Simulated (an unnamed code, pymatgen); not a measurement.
## What cell gives these lines?

Radiation: X-rays of λ = 1.2398 Å. One phase. Its formula is PbSn3S3.8. Its calculated density is 5.50 g/cm³.

The pattern is calculated, not measured: kinematic powder X-ray diffraction, neutral independent atoms without anomalous dispersion, Lorentz-polarisation factor of an unpolarised beam without monochromator (pymatgen; isotropic B of 0.57 Å² (Pb), 0.63 Å² (Sn) and 1.04 Å² (S)). The library's third form-factor coefficient of Sn was corrected from 2.118 to 2.78. Listed are lines of intensity 0.1 or more between 2° and 25°.

2θ in degrees (relative intensity): 6.194 (16), 12.406 (5.5), 15.849 (3.9), 16.994 (14), 17.068 (26), 17.794 (3.4), 18.655 (4.0), 18.858 (6.5), 20.114 (55), 20.239 (50), 21.750 (100), 23.916 (79), 24.494 (4.9), 24.649 (3.5), 24.702 (60), 24.753 (41), 24.961 (79)

Q: What are the crystal system, the lattice parameters and the possible space groups?

The lines index on monoclinic axes, where 1/d² = h²a*² + k²b*² + l²c*² + 2hl a*c* cos β*. Least squares over the listed lines gives a*² = 0.049465, b*² = 0.062246, c*² = 0.007596 and 2a*c* cos β* = 0.000244 Å⁻².

```
2θ (°)  1/d² obs     hkl  1/d² calc
 6.194   0.00760     001    0.00760
12.406   0.03038     002    0.03038
15.849   0.04946     100    0.04946
16.994   0.05681  1 0 -1    0.05682
17.068   0.05731     101    0.05730
17.794   0.06225     010    0.06225
18.655   0.06836     003    0.06836
18.858   0.06984     011    0.06984
20.114   0.07936  1 0 -2    0.07936
20.239   0.08034     102    0.08034
21.750   0.09263     012    0.09263
23.916   0.11172     110    0.11171
24.494   0.11710  1 0 -3    0.11709
24.649   0.11856     103    0.11856
24.702   0.11906  1 1 -1    0.11906
24.753   0.11955     111    0.11955
24.961   0.12153     004    0.12153
```

Cell: a = 4.4964 Å, b = 4.0081 Å, c = 11.4742 Å, β = 90.36°; volume 206.8 Å³. Other choices of a and c in the same plane describe the same lattice.

In the true structure no condition holds for general hkl: the lattice is primitive. The space group sets no further condition on zones or rows. Absences alone leave P2, Pm and P2/m; intensities must choose among them.

Z = ρV/(1.6605 M) = 5.50 × 206.8/(1.6605 × 685.18) = 1.00, so Z = 1.

The pattern was computed from this structure, PbSn₃S₃.₈, Pm (no. 6):

| site | atom | x | y | z | occupancy |
| --- | --- | --- | --- | --- | --- |
| 1b | Pb | 0.3689 | 1/2 | 0.6208 | 1 |
| 1a | Sn | 0.8632 | 0 | 0.8788 | 1 |
| 1a | Sn | 0.6365 | 0 | 0.3709 | 1 |
| 1b | Sn | 0.1347 | 1/2 | 0.1151 | 1 |
| 1a | S | 0.9527 | 0 | 0.6546 | 0.8 |
| 1a | S | 0.5137 | 0 | 0.1501 | 1 |
| 1b | S | 0.0119 | 1/2 | 0.3438 | 1 |
| 1b | S | 0.4823 | 1/2 | 0.8576 | 1 |

A made-up structure: cell and coordinates come from a r2SCAN relaxation of a made-up starting structure. For this simulation it was changed by hand, without relaxation: 0.2 of the S site 5 is left empty.

Wall times of the underlying runs (Sn3PbS4), all on 4 threads of Intel Xeon at 2.60GHz (Ice Lake), shared host:

| program | run | level | atoms | k-mesh | cutoff | wall time |
| --- | --- | --- | --- | --- | --- | --- |
| pymatgen | X-ray powder pattern | – | – | – | – | 1.6 s |
| unnamed code | cell relaxation | r2SCAN | 8 | 6×6×3 | 500 eV | 2.1 min |

[Logs are printed without paths, hosts, clocks, repeated set-up lines and the standing remarks that a program may print on its own settings, such as how far it seeks lower states.]

[A formula made up here can match a known compound.]
